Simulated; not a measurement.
# Cl on Fe(110): change of the work function, part 4 of 5

Aim: the work function of Fe(110) at several coverages of Cl (longbridge site), and the dipole that each adsorbate carries.

Plane-wave DFT, PBEsol, built-in PAW (the session's first sound run).

So far, work function, upper face (eV): step 2 (the clean slab) 4.81; step 3 (17 atoms, coverage 0.25 ML, cell 2x2) 4.58; step 4 (18 atoms, coverage 0.5 ML, cell 2x2) 4.64; step 5 (5 atoms, coverage 1 ML, cell 1x1) 4.27.

## 7. The 0.25 ML cell at another level of theory, cutoff 420 eV, functional PBE

This step: plane-wave DFT, PBE, built-in PAW.

System of this step: Cl/Fe(110). The cell holds 17 atoms: 16 Fe and 1 Cl. Its edges and angles: a = 4.971 Å, b = 4.971 Å, c = 25.856 Å, α = 90.0°, β = 90.0°, γ = 70.5°. Vacuum lies along c.

The geometry is kept and the functional is PBE.

input.yaml reads:

```yaml
crystal:
  lattice:
    - [4.058792924, -2.87, 0.0]
    - [4.058792924, 2.87, 0.0]
    - [0.0, 0.0, 25.8560464217]
  atoms:
    - { symbol: Fe, position: [0.0, 0.0, 0.3480810582], spin: 2.5 }
    - { symbol: Fe, position: [0.25, 0.25, 0.4265693324], spin: 2.5 }
    - { symbol: Fe, position: [0.0, 0.0, 0.501722267], spin: 2.5 }
    - { symbol: Fe, position: [0.2481317883, 0.2481317883, 0.575915603], spin: 2.5 }
    - { symbol: Fe, position: [0.0, 0.5, 0.3480810582], spin: 2.5 }
    - { symbol: Fe, position: [0.25, 0.75, 0.4265693324], spin: 2.5 }
    - { symbol: Fe, position: [0.0, 0.5, 0.5017182432], spin: 2.5 }
    - { symbol: Fe, position: [0.2656517558, 0.7343482442, 0.575325518], spin: 2.5 }
    - { symbol: Fe, position: [0.5, 0.0, 0.3480810582], spin: 2.5 }
    - { symbol: Fe, position: [0.75, 0.25, 0.4265693324], spin: 2.5 }
    - { symbol: Fe, position: [0.5, 0.0, 0.5017182432], spin: 2.5 }
    - { symbol: Fe, position: [0.7343482442, 0.2656517558, 0.575325518], spin: 2.5 }
    - { symbol: Fe, position: [0.5, 0.5, 0.3480810582], spin: 2.5 }
    - { symbol: Fe, position: [0.75, 0.75, 0.4265693324], spin: 2.5 }
    - { symbol: Fe, position: [0.5, 0.5, 0.5012893366], spin: 2.5 }
    - { symbol: Fe, position: [0.7518682117, 0.7518682117, 0.575915603], spin: 2.5 }
    - { symbol: Cl, position: [0.0, 0.0, 0.6404460138] }
magnetization:
  spin_polarized: true
kpoints:
  mp_grid: { grid: [7, 7, 1] }
hamiltonian:
  xc: pbe
scf:
  occupations: { method: fermi_dirac, width: 0.1 }
  convergence: { dr2_threshold: 1.0e-08 }
efield:
  axis: 3
  dipole_correction: true
  ramp_position: 0.97
  ramp_width: 0.06
output:
  write_potential: true
  write_density: true
  volumetric_format: npy
```

Run with:

```
dft run input.yaml --threads 4 --pin off --max-ram 12288MiB --backend cpu --events-out ev --progress --plain --runs-dir out
```

Numbers of over 12 decimals in the logs are rounded to 6 here.

Output:

```text
[...]
Crystal: 17 atoms, lattice volume = 602.381 Å³
Basis set: ecut = 420 eV, 11799 PW (Γ)
Bands: 182, of which v1, the nominal top of the filled ones, is band 132 counted from 1 (131 counted from 0)
Symmetry: 4 space group operations
k-points: 16 of 49
[...]
Starting moments: Σ|m| = 40 μB on 16 of 17 sites
[...]
SCF iter   1: F=—  HF=-72760.076935 eV  |F-HF|=—  |Δ(HF+E_count)|=         —  Δρ=4.35e-2 (↑2.34e-2 ↓4.35e-2)  dr2=4.11e1  dr2_m=3.23e0  M=38.658 μB ∫|m|=39.041 μB  β_m=1.00  ethr=3.10e-3  p=-0.000 e·Å  D=-1.54e-6 V/Å  ΔV_dip=0.00 eV  dr2_dipole=1.58e-1  V_vac-E_F(+/−)=7.47/7.47 eV  ⟨swp⟩=9.9  Hψ=30630  notcnv=0  defer=356
[...]
SCF iter  17: F=-72762.728956 eV  HF=-72762.728956 eV  |F-HF|=7.28e-11  |Δ(HF+E_count)|=   8.96e-9  Δρ=1.20e-7 (↑9.59e-8 ↓1.20e-7)  dr2=3.69e-10  dr2_m=1.50e-11  M=39.129 μB ∫|m|=40.787 μB  ethr=3.34e-12  p=0.030 e·Å  D=9.05e-3 V/Å  ΔV_dip=-0.23 eV  dr2_dipole=7.32e-11  V_vac-E_F(+/−)=4.50/4.73 eV  ⟨swp⟩=15.7  Hψ=24716  notcnv=0
SCF 1 converged in 17 iterations: F = -72762.728956 eV  dr2 = 3.69e-10
[...]
SCF converged after 17 iterations
Magnetization: 39.1292 μB (151.0646 up, 111.9354 down)
Absolute magnetization: 40.7886 μB (∫|ρ↑−ρ↓|, with the PAW one-centre terms)
[...]
Per-site moments (μB) at R_I (Å): [(2.668757, 1.025266), (2.339848, 0.996397), (2.360208, 0.996432), (2.642314, 0.988272), (2.650052, 1.025266), (2.355813, 0.992721), (2.286396405503, 0.988272), (2.370628, 0.937037), (2.650052, 1.025266), (2.355813, 0.992721), (2.286396, 0.988272), (2.370628, 0.937037), (2.651656, 1.025266), (2.339848, 0.996397), (2.057596, 0.965103), (2.642314, 0.988272), (0.078935, 0.937037)]
Free energy (F): -72762.728956 eV
[...]
Internal energy: -72762.169285 eV  (E = F + TS)
E sigma→0 (E₀):  -72762.449120 eV
Entropy (-TS):   -0.559671 eV (-32.922 meV/atom)
Fermi energy:    2.865306 eV
Dipole field:    D = 0.009053 V/Å  (p = 0.030137 e·Å, saw-weighted, corrected)
Work function:   Φ+ = 4.4992 eV   Φ− = 4.7333 eV
[...]
--- Band table (eV; the first three rows and the last of 32) ---
  k-point 0 ↑: bands = [... 128 lower, 1.7408, 1.7417, 1.7460, 1.7597, 1.7753, 1.8546, 1.8659, 2.0793, ... 46 higher]
  k-point 1 ↑: bands = [... 128 lower, 1.7089, 1.7382, 1.7943, 1.8012, 1.8123, 1.8378, 1.8600, 1.8916, ... 46 higher]
  k-point 2 ↑: bands = [... 128 lower, 1.6816, 1.7089, 1.7580, 1.7752, 1.7947, 1.8328, 1.8480, 1.8646, ... 46 higher]
  k-point 15 ↓: bands = [... 128 lower, 3.8991, 4.0020, 4.0532, 4.0665, 4.1222, 4.2024, 4.3363, 4.3593, ... 46 higher]
```

Elapsed: 5.8 min, on 4 threads of Arm Neoverse V1, shared host; peak memory 4.7 GiB; 22 min of CPU time.

The column dr2 measures how far the density is from self-consistency, as an energy; F and HF (Harris–Foulkes) agree once it is small.

Numbers from this step:

```
energy at zero smearing        : -72762.4491 eV
total moment                   : 39.13 μB
work function, upper face      : 4.499 eV
work function, lower face      : 4.733 eV
dipole along the normal        : 0.03014 e·Å
step between the vacuum levels : -0.2341 eV
```

Site moment by atom:

```tsv
atom	site moment (μB)
Fe1	2.67
Fe2	2.34
Fe3	2.36
Fe4	2.64
Fe5	2.65
Fe6	2.36
Fe7	2.29
Fe8	2.37
Fe9	2.65
Fe10	2.36
Fe11	2.29
Fe12	2.37
Fe13	2.65
Fe14	2.34
Fe15	2.06
Fe16	2.64
Cl17	0.08
```

The work function comes to 4.50 eV, -0.08 eV from the first level.

## 8. The 0.25 ML cell at another level of theory, cutoff 420 eV, functional RPBE

This step: plane-wave DFT, RPBE, built-in PAW.

The geometry is kept and the functional is RPBE.

Edit input.yaml of step 7 so:

```diff
@@ -28,3 +28,3 @@
 hamiltonian:
-  xc: pbe
+  xc: rpbe
 scf:
```

Output:

```text
[...]
Crystal: 17 atoms, lattice volume = 602.381 Å³
Basis set: ecut = 420 eV, 11799 PW (Γ)
Bands: 182, of which v1, the nominal top of the filled ones, is band 132 counted from 1 (131 counted from 0)
Symmetry: 4 space group operations
k-points: 16 of 49
[...]
Starting moments: Σ|m| = 40 μB on 16 of 17 sites
[...]
SCF iter   1: F=—  HF=-72840.197516 eV  |F-HF|=—  |Δ(HF+E_count)|=         —  Δρ=4.48e-2 (↑2.20e-2 ↓4.48e-2)  dr2=4.08e1  dr2_m=3.84e0  M=39.483 μB ∫|m|=39.898 μB  β_m=1.00  ethr=3.10e-3  p=-0.000 e·Å  D=-1.54e-6 V/Å  ΔV_dip=0.00 eV  dr2_dipole=9.47e-2  V_vac-E_F(+/−)=7.37/7.37 eV  ⟨swp⟩=9.9  Hψ=30630  notcnv=0  defer=348
[...]
SCF iter  17: F=-72843.663423 eV  HF=-72843.663423 eV  |F-HF|=8.15e-10  |Δ(HF+E_count)|=   1.28e-9  Δρ=1.55e-7 (↑1.11e-7 ↓1.55e-7)  dr2=6.73e-10  dr2_m=4.14e-11  M=39.682 μB ∫|m|=41.588 μB  ethr=1.00e-12  p=0.026 e·Å  D=7.79e-3 V/Å  ΔV_dip=-0.20 eV  dr2_dipole=2.45e-10  V_vac-E_F(+/−)=4.37/4.57 eV  ⟨swp⟩=14.0  Hψ=29375  notcnv=0
SCF 1 converged in 17 iterations: F = -72843.663423 eV  dr2 = 6.73e-10
[...]
SCF converged after 17 iterations
Magnetization: 39.6815 μB (151.3408 up, 111.6592 down)
Absolute magnetization: 41.5898 μB (∫|ρ↑−ρ↓|, with the PAW one-centre terms)
[...]
Per-site moments (μB) at R_I (Å): [(2.705796, 1.025266), (2.389472, 0.996397), (2.401866, 0.996432), (2.683505, 0.988272), (2.690928, 1.025266), (2.397049, 0.992721), (2.336621, 0.988272), (2.418250, 0.937037), (2.690928, 1.025266), (2.397049, 0.992721), (2.336621, 0.988272), (2.418250, 0.937037), (2.691225, 1.025266), (2.389472, 0.996397), (2.096824, 0.965103), (2.683505, 0.988272), (0.077641, 0.937037)]
Free energy (F): -72843.663423 eV
[...]
Internal energy: -72843.124563 eV  (E = F + TS)
E sigma→0 (E₀):  -72843.393993 eV
Entropy (-TS):   -0.538860 eV (-31.698 meV/atom)
Fermi energy:    3.007524 eV
Dipole field:    D = 0.007804 V/Å  (p = 0.025980 e·Å, saw-weighted, corrected)
Work function:   Φ+ = 4.3692 eV   Φ− = 4.5710 eV
[...]
--- Band table (eV; the first three rows and the last of 32) ---
  k-point 0 ↑: bands = [... 128 lower, 1.8513, 1.8567, 1.8570, 1.8741, 1.8901, 1.9671, 1.9803, 2.1769, ... 46 higher]
  k-point 1 ↑: bands = [... 128 lower, 1.8147, 1.8451, 1.9058, 1.9126, 1.9259, 1.9519, 1.9652, 2.0022, ... 46 higher]
  k-point 2 ↑: bands = [... 128 lower, 1.7861, 1.8146, 1.8639, 1.8857, 1.9025, 1.9403, 1.9557, 1.9745, ... 46 higher]
  k-point 15 ↓: bands = [... 128 lower, 4.0850, 4.2069, 4.2582, 4.2696, 4.3372, 4.4100, 4.5383, 4.5740, ... 46 higher]
```

It took 5.6 min on 4 threads; peak memory 4.6 GiB.

This step gave:

```yaml
energy_at_zero_smearing: -72843.3940 eV
total_moment: 39.68 μB
work_function_upper_face: 4.369 eV
work_function_lower_face: 4.571 eV
dipole_along_the_normal: 0.02598 e·Å
step_between_the_vacuum_levels: -0.2018 eV
```

Site moment by atom:

```tsv
atom	site moment (μB)
Fe1	2.71
Fe2	2.39
Fe3	2.40
Fe4	2.68
Fe5	2.69
Fe6	2.40
Fe7	2.34
Fe8	2.42
Fe9	2.69
Fe10	2.40
Fe11	2.34
Fe12	2.42
Fe13	2.69
Fe14	2.39
Fe15	2.10
Fe16	2.68
Cl17	0.08
```

The work function comes to 4.37 eV, -0.21 eV from the first level.

## 9. The 0.25 ML cell at another level of theory, cutoff 420 eV, functional LDA

This step: plane-wave DFT, LDA, built-in PAW.

The geometry is kept and the functional is LDA.

Edit input.yaml of step 8 so:

```diff
@@ -28,3 +28,3 @@
 hamiltonian:
-  xc: rpbe
+  xc: lda
 scf:
```

Output:

```text
[...]
Crystal: 17 atoms, lattice volume = 602.381 Å³
Basis set: ecut = 420 eV, 11799 PW (Γ)
Bands: 182, of which v1, the nominal top of the filled ones, is band 132 counted from 1 (131 counted from 0)
Symmetry: 4 space group operations
k-points: 16 of 49
[...]
k-point 1 ↑: bands = [... 128 lower, 1.4744, 1.4933, 1.5297, 1.5431, 1.5604, 1.5745, 1.6238, 1.6600, ... 46 higher]
  k-point 2 ↑: bands = [... 128 lower, 1.4471, 1.4532, 1.4970, 1.5251, 1.5452, 1.5725, 1.5913, 1.6296, ... 46 higher]
  k-point 15 ↓: bands = [... 128 lower, 3.4650, 3.4855, 3.5522, 3.6179, 3.6242, 3.7205, 3.7903, 3.8573, ... 46 higher]
[key lines of the parts left out:]
SCF converged after 23 iterations
Magnetization: 38.2460 μB (150.6230 up, 112.3770 down)
Free energy (F): -71756.072192 eV
Fermi energy:    2.513397 eV
Dipole field:    D = 0.010069 V/Å  (p = 0.033520 e·Å, saw-weighted, corrected)
Work function:   Φ+ = 4.8157 eV   Φ− = 5.0761 eV
```

It took 8.4 min on 4 threads; peak memory 4.6 GiB.

The work function comes to 4.82 eV, +0.24 eV from the first level.

## 10. The 0.25 ML cell at another level of theory, cutoff 1320 eV, functional PBE

This step: plane-wave DFT, PBE, JTH PAW.

The geometry is kept and the functional is PBE; other changes against the main runs: JTH PAW files and cutoff 420 → 1320.

Edit input.yaml of step 9 so:

```diff
@@ -28,3 +28,4 @@
 hamiltonian:
-  xc: lda
+  xc: pbe
+  pseudopotentials: { kind: paw, source: jth }
 scf:
```

Output:

```text
[...]
k-point 1 ↑: bands = [... 128 lower, 2.2095, 2.2382, 2.2950, 2.3022, 2.3134, 2.3391, 2.3585, 2.3916, ... 46 higher]
  k-point 2 ↑: bands = [... 128 lower, 2.1818, 2.2063, 2.2568, 2.2740, 2.2936, 2.3332, 2.3474, 2.3639, ... 46 higher]
  k-point 15 ↓: bands = [... 128 lower, 4.4052, 4.5082, 4.5598, 4.5727, 4.6293, 4.7085, 4.8418, 4.8651, ... 46 higher]
[key lines of the parts left out:]
SCF converged after 14 iterations
Magnetization: 39.2071 μB (151.1035 up, 111.8965 down)
Free energy (F): -72755.458517 eV
Fermi energy:    3.364230 eV
Dipole field:    D = 0.009172 V/Å  (p = 0.030534 e·Å, saw-weighted, corrected)
Work function:   Φ+ = 4.5033 eV   Φ− = 4.7405 eV
```

Run time: 25 min. Hardware: 4 threads; peak memory 9.9 GiB.

The work function comes to 4.50 eV, -0.07 eV from the first level.

## 11. Side by side

Times are for 4 threads of Arm Neoverse V1, shared host. The series side by side:

```tsv
no.	functional	work function, upper face (eV)	dipole along the normal (e·Å)	time	memory (GiB)
1	pbe	4.499	0.03014	5.8 min	4.7
2	rpbe	4.369	0.02598	5.6 min	4.6
3	lda	4.816	0.03352	8.4 min	4.6
4	pbe	4.503	0.03053	25 min	9.9
```

## 12. The same run with other settings: hamiltonian.dispersion = "d3bj"

This step: plane-wave DFT, PBEsol, built-in PAW, but for the change named below.

System of this step: Cl/Fe(110). The cell holds 5 atoms: 4 Fe and 1 Cl. Its edges and angles: a = 2.485 Å, b = 2.485 Å, c = 25.856 Å, α = 90.0°, β = 90.0°, γ = 70.5°. Vacuum lies along c.

A run with a changed input: it repeats the earlier run at 1 ML with hamiltonian.dispersion to d3bj.

input.yaml, the sections that differ from step 10:

```yaml
crystal:
  lattice:
    - [2.029396462, -1.435, 0.0]
    - [2.029396462, 1.435, 0.0]
    - [0.0, 0.0, 25.8560464217]
  atoms:
    - { symbol: Fe, position: [0.0, 0.0, 0.3480810582], spin: 2.65 }
    - { symbol: Fe, position: [0.5, 0.5, 0.4265693324], spin: 2.31 }
    - { symbol: Fe, position: [0.0, 0.0, 0.5014732803], spin: 2.22 }
    - { symbol: Fe, position: [0.5, 0.5, 0.5747842506], spin: 2.53 }
    - { symbol: Cl, position: [0.0, 0.0, 0.6519189418] }
kpoints:
  mp_grid: { grid: [13, 13, 1] }
hamiltonian:
  xc: pbesol
  dispersion: d3bj
relax:
  f_tol: 0.02
  max_steps: 60
  constraints: [{ sites: [0, 1] }]
output:
  bader: true
  write_potential: true
  write_density: true
  volumetric_format: npy
# magnetization, scf, efield: as in step 10
```

Output:

```text
[...]
Crystal: 5 atoms, lattice volume = 150.595 Å³
Basis set: ecut = 420 eV, 2933 PW (Γ), exchange–correlation on 36×36×360 points (8 copies of the dense FFT grid, shifted against one another)
Bands: 49, of which v1, the nominal top of the filled ones, is band 36 counted from 1 (35 counted from 0)
Symmetry: 4 space group operations
k-points: 49 of 169
[...]
Starting moments: Σ|m| = 9.71 μB on 4 of 5 sites
[...]
SCF iter   1: F=—  HF=-18855.019686 eV  |F-HF|=—  |Δ(HF+E_count)|=         —  Δρ=4.38e-2 (↑1.90e-2 ↓4.38e-2)  dr2=4.51e1  dr2_m=4.91e-1  M=9.519 μB ∫|m|=9.595 μB  β_m=1.00  ethr=3.10e-3  p=-0.000 e·Å  D=-1.01e-6 V/Å  ΔV_dip=0.00 eV  dr2_dipole=1.17e1  V_vac-E_F(+/−)=7.04/7.04 eV  ⟨swp⟩=12.9  Hψ=27450  notcnv=0  defer=66
[...]
SCF iter  17: F=-18855.242038 eV  HF=-18855.242038 eV  |F-HF|=3.62e-9  |Δ(HF+E_count)|=   1.72e-9  Δρ=7.96e-7 (↑7.96e-7 ↓5.76e-7)  dr2=4.27e-9  dr2_m=6.86e-11  M=10.063 μB ∫|m|=10.370 μB  ethr=4.49e-12  p=0.016 e·Å  D=1.96e-2 V/Å  ΔV_dip=-0.51 eV  dr2_dipole=4.48e-10  V_vac-E_F(+/−)=4.31/4.82 eV  ⟨swp⟩=6.9  Hψ=27918  notcnv=0
SCF 1 converged in 17 iterations: F = -18855.242038 eV  dr2 = 4.27e-9
[...]
relax step   1: F+E_penalty+E_count = -18855.24203774 eV  Δ(F+E_penalty+E_count) = +0.000e0 eV  max|allowed force component| = 2.979e-1 eV/Å  Δτ_max = 0.0000 Å  (17 SCF iters, accepted)
[...]
SCF iter  10: F=-18855.245387 eV  HF=-18855.245387 eV  |F-HF|=4.20e-9  |Δ(HF+E_count)|=   2.56e-9  Δρ=3.14e-7 (↑2.91e-7 ↓3.14e-7)  dr2=3.86e-9  dr2_m=2.30e-11  M=10.065 μB ∫|m|=10.372 μB  ethr=5.77e-12  p=0.017 e·Å  D=2.02e-2 V/Å  ΔV_dip=-0.52 eV  dr2_dipole=1.30e-9  V_vac-E_F(+/−)=4.29/4.82 eV  ⟨swp⟩=6.9  Hψ=27885  notcnv=0
SCF 2 converged in 10 iterations: F = -18855.245387 eV  dr2 = 3.86e-9
relax step   2: F+E_penalty+E_count = -18855.24538687 eV  Δ(F+E_penalty+E_count) = -3.349e-3 eV  max|allowed force component| = 2.109e-1 eV/Å  Δτ_max = 0.0095 Å  (10 SCF iters, accepted)
SCF iter   1: F=—  HF=-18855.249653 eV  |F-HF|=—  |Δ(HF+E_count)|=         —  Δρ=1.16e-3 (↑9.11e-4 ↓1.16e-3)  dr2=1.24e-2  dr2_m=7.47e-4  M=10.060 μB ∫|m|=10.369 μB  β_m=1.00  ethr=2.03e-4  p=0.017 e·Å  D=2.02e-2 V/Å  ΔV_dip=-0.52 eV  dr2_dipole=4.99e-3  V_vac-E_F(+/−)=4.28/4.80 eV  ⟨swp⟩=4.7  Hψ=10771  notcnv=0  defer=207
[...]
SCF iter  12: F=-18855.248892 eV  HF=-18855.248892 eV  |F-HF|=5.28e-10  |Δ(HF+E_count)|=  2.91e-11  Δρ=3.59e-7 (↑2.38e-7 ↓3.59e-7)  dr2=9.29e-10  dr2_m=5.66e-11  M=10.061 μB ∫|m|=10.370 μB  ethr=8.24e-12  p=0.018 e·Å  D=2.21e-2 V/Å  ΔV_dip=-0.57 eV  dr2_dipole=2.89e-10  V_vac-E_F(+/−)=4.24/4.81 eV  ⟨swp⟩=6.8  Hψ=28308  notcnv=0
SCF 3 converged in 12 iterations: F = -18855.248892 eV  dr2 = 9.29e-10
relax step   3: F+E_penalty+E_count = -18855.24889229 eV  Δ(F+E_penalty+E_count) = -3.505e-3 eV  max|allowed force component| = 2.233e-2 eV/Å  Δτ_max = 0.0383 Å  (12 SCF iters, accepted)
SCF iter   1: F=—  HF=-18855.248976 eV  |F-HF|=—  |Δ(HF+E_count)|=         —  Δρ=1.91e-4 (↑1.91e-4 ↓1.23e-4)  dr2=3.25e-4  dr2_m=1.71e-5  M=10.065 μB ∫|m|=10.373 μB  β_m=1.00  ethr=6.25e-6  p=0.018 e·Å  D=2.21e-2 V/Å  ΔV_dip=-0.57 eV  dr2_dipole=1.51e-4  V_vac-E_F(+/−)=4.25/4.82 eV  ⟨swp⟩=2.4  Hψ=9413  notcnv=0  defer=206
[...]
SCF iter   9: F=-18855.248967 eV  HF=-18855.248967 eV  |F-HF|=4.30e-9  |Δ(HF+E_count)|=   1.82e-8  Δρ=1.19e-6 (↑6.42e-7 ↓1.19e-6)  dr2=7.88e-9  dr2_m=3.28e-10  M=10.065 μB ∫|m|=10.374 μB  ethr=1.01e-11  p=0.018 e·Å  D=2.19e-2 V/Å  ΔV_dip=-0.57 eV  dr2_dipole=2.07e-10  V_vac-E_F(+/−)=4.25/4.81 eV  ⟨swp⟩=6.7  Hψ=30667  notcnv=0
SCF 4 converged in 9 iterations: F = -18855.248967 eV  dr2 = 7.88e-9
relax step   4: F+E_penalty+E_count = -18855.24896737 eV  Δ(F+E_penalty+E_count) = -7.508e-5 eV  max|allowed force component| = 3.270e-3 eV/Å  Δτ_max = 0.0075 Å  (9 SCF iters, accepted)
[...]
solved again in the potential of the output density, not every published eigenvalue holds within its bar: in spin ↑, 15 eigenvalues moved, the lowest at band 46; the one that moved furthest (k=26, band 48), published at 12.716 eV, moved by -0.0038 eV, against a bar of 0.0032 eV; in spin ↓, 26 eigenvalues moved, the lowest at band 45; the one that moved furthest (k=27, band 46), published at 11.447 eV, moved by -0.004 [...]
[...]
SCF converged after 9 iterations
Magnetization: 10.0647 μB (40.5323 up, 30.4677 down)
Absolute magnetization: 10.3737 μB (∫|ρ↑−ρ↓|, with the PAW one-centre terms)
[...]
Per-site moments (μB) at R_I (Å): [(2.655500, 1.025266), (2.347169, 0.990020), (2.280320, 0.990010), (2.612253, 0.990010), (0.089469, 0.995002)]
Free energy (F): -18855.248967 eV
[...]
Internal energy: -18855.082691 eV  (E = F + TS)
E sigma→0 (E₀):  -18855.165829 eV
Entropy (-TS):   -0.166276 eV (-33.255 meV/atom)
Fermi energy:    3.967748 eV
Dipole field:    D = 0.021859 V/Å  (p = 0.018192 e·Å, saw-weighted, corrected)
Work function:   Φ+ = 4.2494 eV   Φ− = 4.8146 eV
[...]
--- Forces (eV/Å), atoms counted from 1 ---
  atom   1  Fe     0.00000000     0.00000000     0.65269115
  atom   2  Fe     0.00000000     0.00000000    -0.65337549
  atom   3  Fe     0.00000000     0.00000000     0.00327004
  atom   4  Fe     0.00000000     0.00000000    -0.00129379
  atom   5  Cl     0.00000000     0.00000000    -0.00129855
  max |Σ_I F_I| component: 6.64e-6 eV/Å
--- Band table (eV; the first three rows and the last of 98) ---
  k-point 0 ↑: bands = [... 32 lower, 2.3583, 2.6962, 2.7850, 2.8161, 2.8546, 2.8679, 2.8701, 2.9676, ... 9 higher]
  k-point 1 ↑: bands = [... 32 lower, 2.3294, 2.6268, 2.6672, 2.7594, 2.7912, 2.8762, 2.9337, 3.1328, ... 9 higher]
  k-point 2 ↑: bands = [... 32 lower, 2.2926, 2.3413, 2.5788, 2.6989, 2.7655, 2.8137, 2.9204, 3.0641, ... 9 higher]
  k-point 48 ↓: bands = [... 32 lower, 5.1870, 5.2528, 5.4256, 6.0136, 6.0834, 6.1011, 6.2752, 6.4085, ... 9 higher]
--- Relaxed structure (4 steps of the walk, 4 accepted, 0 SCFs on fresh bases) ---
  F+E_penalty+E_count = -18855.24896737 eV   max|allowed force component| = 3.270e-3 eV/Å
  atoms:
    - { symbol: Fe, position: [0.0, 0.0, 0.348081] }
    - { symbol: Fe, position: [0.5, 0.5, 0.426569] }
    - { symbol: Fe, position: [0.0, 0.0, 0.500974] }
    - { symbol: Fe, position: [0.5, 0.5, 0.575377] }
    - { symbol: Cl, position: [0.0, 0.0, 0.650363] }
--- Bader charges: 5 sites ---
  site symbol  charge [e]  shift [e]    m [muB]
     0     Fe     -0.0164     0.0001     2.7121
     1     Fe      0.0149     0.0001     2.3203
     2     Fe      0.0126     0.0001     2.2636
     3     Fe      0.3064     0.0014     2.6365
     4     Cl     -0.3175     0.0013     0.1323
  estimated error of the sums over rays = 4.0e-4 e
```

Run time: 2 min. Hardware: 4 threads; peak memory 0.83 GiB.

The steps of the relaxation:

```tsv
step	energy less that of the first step (eV)	largest force component (eV/Å)
1	0.0000	0.2979
2	-0.0033	0.2109
3	-0.0069	0.0223
4	-0.0069	0.0033
```

Forces are held to the 4 operations that the run works with; a distortion that breaks them can't arise in this run.

The atoms that moved most (Å):

```tsv
atom	dx	dy	dz	length
Cl5	0.000	0.000	-0.040	0.040
Fe4	0.000	0.000	0.015	0.015
Fe3	0.000	0.000	-0.013	0.013
```

Final coordinates:

```xyz
5
Lattice="2.0294 -1.4350 0.0000 2.0294 1.4350 0.0000 0.0000 0.0000 25.8560" Properties=species:S:1:pos:R:3
Fe    0.0000    0.0000    9.0000
Fe    2.0294    0.0000   11.0294
Fe    0.0000    0.0000   12.9532
Fe    2.0294    0.0000   14.8770
Cl    0.0000    0.0000   16.8158
```

This step gave:

```yaml
energy_at_zero_smearing: -18855.1658 eV
total_moment: 10.06 μB
site_moments: 2.656, 2.347, 2.280, 2.612, 0.08947 μB
work_function_upper_face: 4.249 eV
work_function_lower_face: 4.815 eV
dipole_along_the_normal: 0.01819 e·Å
step_between_the_vacuum_levels: -0.5652 eV
```

Site moment by atom:

```tsv
atom	site moment (μB)
Fe1	2.66
Fe2	2.35
Fe3	2.28
Fe4	2.61
Cl5	0.09
```

```tsv
quantity	this run	earlier run	difference
work function, upper face (eV)	4.249	4.271	-0.021
work function, lower face (eV)	4.815	4.819	-0.0045
dipole along the normal (e·Å)	0.01819	0.01765	5.5e-4
total moment (μB)	10.06	10.14	-0.077
```

What moves beyond 0.01 in its unit (for the dipole 0.5 % and 5e-5 e·Å): dipole along the normal (+0.000545 e·Å), total moment (-0.077 μB) and work function, upper face (-0.0214 eV).

[end of part 4 of 5]

[Logs are printed without paths, hosts, clocks, repeated set-up lines and the standing remarks that a program may print on its own settings, such as how far it seeks lower states.]

[Hosts, paths, dates, database ids (printed as entryN), source tags and the programs' standing remarks are cut or masked in the printed files.]

[Maps of the electrostatic potential energy from the program leave out the sawtooth potential of an applied field or a dipole correction, so their vacuum need not be flat; planar profiles and work functions include it.]
